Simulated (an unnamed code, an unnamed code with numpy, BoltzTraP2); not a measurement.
# Carriers in CsNaI2 (invented, CuAu-ordered zincblende type), part 4 of 5

Wanted: the gap, valleys, effective masses and constant-relaxation-time transport of CsNaI2 (invented, CuAu-ordered zincblende type).

unnamed code; DFT PBE, scalar-relativistic, plane waves, PAW.

So far, gap on the ground-state mesh (eV): step 2 (a first look on a coarse mesh) 3.36; step 4 (relaxing the structure) 3.38; step 5 (tight relaxation) 3.34; step 6 (band mesh and path) 3.34; step 7 (effective masses) 3.34.

## Step 8: Transport from the interpolated bands

Boltzmann transport with one relaxation time: doping only moves the chemical potential, and τ drops out of the Seebeck and Hall coefficients.

This step: DFT PBE, scalar-relativistic, plane waves, PAW (unnamed code with numpy post-processing).

Numbers from this step:

```yaml
hole_density_of_states_mass_at_300_k: 4.01 m_e, all valleys
electron_density_of_states_mass_at_300_k: 0.444 m_e, all valleys; rough where light
gap_used: 3.342 eV
```

Rigid bands, constant relaxation time; rows that the mesh does not resolve are left out; y agrees with x. Transport, by row, the first 40 of 48 rows:

```
T (K)  doping (cm^-3, + holes)  mu - E_VBM (eV)  S x (uV/K)  S z (uV/K)  sigma/tau x (1/(Ω m s))  sigma/tau z (1/(Ω m s))  kappa_e/tau x (W/(m K s))  kappa_e/tau z (W/(m K s))  S² sigma/tau x (W/(m K² s))  S² sigma/tau z (W/(m K² s))  R_H, B along z (cm³/C)  Lorenz number (1e-8 V²/K²)  conductivity mass (m_e)  minority/majority carriers  mean S with tau ~ 1/DOS (uV/K)
  300                 -1.00e21            4.042       -12.8       -18.9                  4.60e19                  4.64e19                    3.33e14                    3.34e14                       7.53e9                      1.65e10                -0.00621                        2.41                    0.611                    2.50e-69                            -4.6
  300                 -3.00e20            3.688         -32       -26.9                  1.66e19                  1.53e19                    1.20e14                    1.11e14                      1.71e10                      1.11e10                 -0.0208                        2.41                    0.522                    7.60e-63                           -13.9
  300                 -1.00e20            3.513       -59.9         -59                  5.98e18                  6.05e18                    4.13e13                    4.07e13                      2.14e10                      2.11e10                 -0.0624                        2.28                     0.47                    1.90e-59                           -36.3
  300                 -3.00e19            3.413      -118.8      -123.8                  1.89e18                  1.85e18                    1.18e13                    1.14e13                      2.67e10                      2.84e10                  -0.208                        2.07                     0.45                    3.00e-57                           -89.3
  300                 -1.00e19            3.362      -195.5        -203                  6.45e17                  6.08e17                    3.72e12                    3.55e12                      2.47e10                      2.50e10                  -0.624                        1.93                    0.445                    6.60e-56                            -160
  300                 -3.00e18            3.323      -292.3      -300.6                  1.95e17                  1.80e17                    1.08e12                    1.03e12                      1.67e10                      1.63e10                   -2.08                        1.86                    0.444                    1.00e-54                          -253.1
  300                 -1.00e18            3.292        -385      -393.4                  6.53e16                  6.00e16                    3.57e11                    3.39e11                       9.68e9                       9.29e9                   -6.24                        1.84                    0.444                    1.00e-53                          -344.4
  300                 -1.00e17            3.231      -582.5        -591                  6.54e15                  5.99e15                    3.55e10                    3.37e10                       2.22e9                       2.09e9                   -62.4                        1.83                    0.443                    1.10e-51                          -541.2
  300                  1.00e17           0.1967       884.1         845                  4.56e14                  1.23e15                     2.73e9                     4.96e9                       3.57e8                       8.79e8                      60                        1.62                     3.94                    1.10e-51                           793.8
  300                  1.00e18           0.1372       685.7       646.6                  4.56e15                  1.23e16                    2.73e10                    4.96e10                       2.15e9                       5.14e9                       6                        1.62                     3.94                    1.10e-53                           595.4
  300                  3.00e18           0.1087       591.2         552                  1.37e16                  3.69e16                    8.20e10                    1.49e11                       4.78e9                      1.12e10                       2                        1.62                     3.95                    1.20e-54                           500.9
  300                  1.00e19           0.0773       487.9       448.6                  4.56e16                  1.22e17                    2.73e11                    4.95e11                      1.08e10                      2.46e10                     0.6                        1.63                     3.96                    1.00e-55                           397.5
  300                  3.00e19           0.0482       394.4       354.9                  1.36e17                  3.63e17                    8.19e11                    1.48e12                      2.12e10                      4.58e10                     0.2                        1.63                     3.99                    1.10e-56                           303.8
  300                  1.00e20           0.0145       294.9       254.5                  4.49e17                  1.16e18                    2.72e12                    4.82e12                      3.91e10                      7.55e10                  0.0598                        1.66                      4.1                    9.20e-58                           203.2
  300                  3.00e20          -0.0203       211.6       168.7                  1.30e18                  3.15e18                    7.97e12                    1.35e13                      5.83e10                      8.95e10                  0.0197                        1.71                     4.41                    8.00e-59                           116.2
  300                  1.00e21          -0.0678       139.4        89.8                  3.87e18                  7.64e18                    2.29e13                    3.51e13                      7.51e10                      6.16e10                 0.00558                        1.76                      5.5                    3.80e-60                            32.3
  600                 -1.00e21            4.037       -26.1       -35.1                  4.54e19                  4.59e19                    6.42e14                    6.41e14                      3.10e10                      5.64e10                -0.00622                        2.35                    0.618                    1.10e-34                            -8.9
  600                 -3.00e20             3.68       -62.4       -57.2                  1.65e19                  1.52e19                    2.26e14                    2.14e14                      6.42e10                      4.96e10                 -0.0208                         2.3                    0.527                    3.50e-31                           -31.3
  600                 -1.00e20              3.5      -112.6      -108.6                  5.88e18                  5.82e18                    7.51e13                    7.08e13                      7.45e10                      6.87e10                 -0.0625                         2.1                    0.481                    3.40e-29                           -74.3
  600                 -3.00e19            3.385      -193.2      -194.1                  1.83e18                  1.81e18                    2.15e13                    2.01e13                      6.84e10                      6.81e10                  -0.208                        1.92                    0.463                    1.10e-27                          -151.8
  600                 -1.00e19            3.312      -280.3      -283.1                  6.19e17                  6.04e17                    6.99e12                    6.52e12                      4.87e10                      4.84e10                  -0.625                        1.85                    0.459                    1.30e-26                            -237
  600                 -3.00e18            3.244      -381.3      -384.8                  1.87e17                  1.81e17                    2.07e12                    1.93e12                      2.72e10                      2.68e10                   -2.08                        1.83                    0.457                    1.60e-25                            -337
  600                 -1.00e18            3.185      -475.1      -478.8                  6.24e16                  6.04e16                    6.89e11                    6.42e11                      1.41e10                      1.38e10                   -6.25                        1.82                    0.457                    1.50e-24                          -430.6
  600                 -1.00e17            3.066      -673.2        -677                  6.24e15                  6.04e15                    6.88e10                    6.41e10                       2.83e9                       2.77e9                   -62.5                        1.82                    0.456                    1.50e-22                          -628.5
  600                  1.00e17           0.4687       987.8       936.3                  3.16e14                  5.81e14                     2.35e9                     2.79e9                       3.09e8                       5.10e8                    57.2                        1.03                     6.96                    1.50e-22                           892.7
  600                  1.00e18           0.3497       789.4       737.9                  3.16e15                  5.81e15                    2.35e10                    2.79e10                       1.97e9                       3.16e9                    5.72                        1.03                     6.97                    1.50e-24                           694.3
  600                  3.00e18           0.2928       694.8       643.3                  9.48e15                  1.74e16                    7.04e10                    8.38e10                       4.58e9                       7.21e9                    1.91                        1.03                     6.97                    1.70e-25                           599.6
  600                  1.00e19           0.2305       591.1       539.6                  3.16e16                  5.80e16                    2.35e11                    2.79e11                      1.10e10                      1.69e10                   0.572                        1.03                     6.98                    1.50e-26                             496
  600                  3.00e19           0.1734       496.7       445.2                  9.45e16                  1.73e17                    7.02e11                    8.33e11                      2.33e10                      3.43e10                    0.19                        1.03                     7.01                    1.70e-27                           401.6
  600                  1.00e20           0.1102       393.8       342.2                  3.12e17                  5.64e17                    2.31e12                    2.73e12                      4.85e10                      6.61e10                  0.0568                        1.03                     7.11                    1.50e-28                           298.7
  600                  3.00e20           0.0508       301.4       249.6                  9.16e17                  1.60e18                    6.74e12                    7.84e12                      8.32e10                      9.96e10                  0.0186                        1.04                     7.39                    1.60e-29                           206.5
  600                  1.00e21          -0.0199       203.9       151.7                  2.84e18                  4.45e18                    2.05e13                    2.27e13                      1.18e11                      1.02e11                 0.00524                        1.05                     8.35                    1.20e-30                             111
  900                 -1.00e21            4.029       -39.9       -47.6                  4.47e19                  4.50e19                    9.18e14                    8.70e14                      7.12e10                      1.02e11                -0.00626                        2.24                    0.629                    5.30e-23                           -12.8
  900                 -3.00e20            3.667       -89.7       -87.2                  1.62e19                  1.50e19                    3.12e14                    3.07e14                      1.30e11                      1.14e11                 -0.0209                        2.18                    0.535                    1.90e-20                           -50.2
  900                 -1.00e20            3.477      -154.1      -149.2                  5.75e18                  5.58e18                    1.04e14                    9.90e13                      1.36e11                      1.24e11                 -0.0626                           2                    0.495                    6.60e-19                          -107.6
  900                 -3.00e19             3.34      -243.6        -241                  1.78e18                  1.74e18                    3.05e13                    2.85e13                      1.05e11                      1.01e11                  -0.209                        1.88                     0.48                    1.30e-17                            -195
  900                 -1.00e19            3.242      -333.8      -332.2                  5.98e17                  5.83e17                    1.01e13                    9.35e12                      6.66e10                      6.44e10                  -0.626                        1.84                    0.475                    1.40e-16                          -284.3
  900                 -3.00e18            3.144      -435.9      -434.8                  1.80e17                  1.75e17                    3.00e12                    2.79e12                      3.42e10                      3.32e10                   -2.09                        1.82                    0.474                    1.60e-15                          -386.1
  900                 -1.00e18            3.057      -530.1      -529.1                  6.01e16                  5.85e16                    1.00e12                    9.27e11                      1.69e10                      1.64e10                   -6.26                        1.82                    0.473                    1.50e-14                          -480.2
  900                 -1.00e17            2.878      -728.3      -727.4                  6.01e15                  5.85e15                    9.99e10                    9.26e10                       3.19e9                       3.10e9                   -62.6                        1.82                    0.473                    1.50e-12                          -678.4
```

Mean of the diagonal. The Seebeck coefficient by p-type doping:

```
p-type doping (cm^-3)  300 K (μV/K)  600 K (μV/K)  900 K (μV/K)
               1.0e17           871           971          1012
               1.0e18           673           772           814
               3.0e18           578           678           719
               1.0e19           475           574           615
               3.0e19           381           480           521
               1.0e20           282           377           417
               3.0e20           197           284           323
               1.0e21           123           186           220
```

The density of states has structure finer than the step of the table below, so its rows give means over 0.2 eV, whole bins alone (the curve runs from -1.5 to 4.82 eV). Peaks (eV: height): -1.06: 8.59, -0.62: 26.8, -0.30: 19.5, -0.14: 21.3.

The density of states by energy, zero at the valence-band maximum; means over each step:

```
energy (eV)  density of states (states/eV/cell)
       -1.4                                   0
       -1.2                                2.78
       -1.0                                5.34
       -0.8                                8.00
       -0.6                                13.9
       -0.4                                12.0
       -0.2                                16.3
        0.0                                1.68
        0.2                                   0
        0.4                                   0
        0.6                                   0
        0.8                                   0
        1.0                                   0
        1.2                                   0
        1.4                                   0
        1.6                                   0
        1.8                                   0
        2.0                                   0
        2.2                                   0
        2.4                                   0
        2.6                                   0
        2.8                                   0
        3.0                                   0
        3.2                                   0
        3.4                               0.106
        3.6                               0.282
        3.8                               0.439
        4.0                               0.592
        4.2                               0.789
        4.4                                1.16
        4.6                                1.71
```

Settings: bands on 10×10×8 points, 710 star functions (5 a point), sums on 63×63×48; no shift of the gap.

The thermal density-of-states mass of electrons, 0.44 mₑ, agrees with 0.43 mₑ from the curvature and the valley count.

Measured cost of this study's runs, whether or not they are used above (unnamed code, PBE, CsNaI2, 4 atoms, cutoff 420 eV), all on 2 threads of Arm Neoverse V2, shared host:

| run | k-mesh | dense mesh | runs | wall time |
| --- | --- | --- | --- | --- |
| SCF | 4×4×2 | – | 1 | 3 s |
| cell relaxation | 4×4×4 | – | 3 | 25 to 61 s each |
| SCF, dense-mesh levels and bands, from a saved state | 4×4×4 | 10×10×8 | 1 | 54 s |
| SCF and states at listed k-points, from a saved state | 4×4×4 | – | 1 | 66 s |

[end of part 4 of 5]

[Launcher and loader lines and one remark on files are left out of these logs.]

[Logs are printed without paths, hosts, clocks, repeated set-up lines and the standing remarks that a program may print on its own settings, such as how far it seeks lower states.]

[Hosts, paths, dates, database ids (printed as entryN), source tags and the programs' standing remarks are cut or masked in the printed files.]
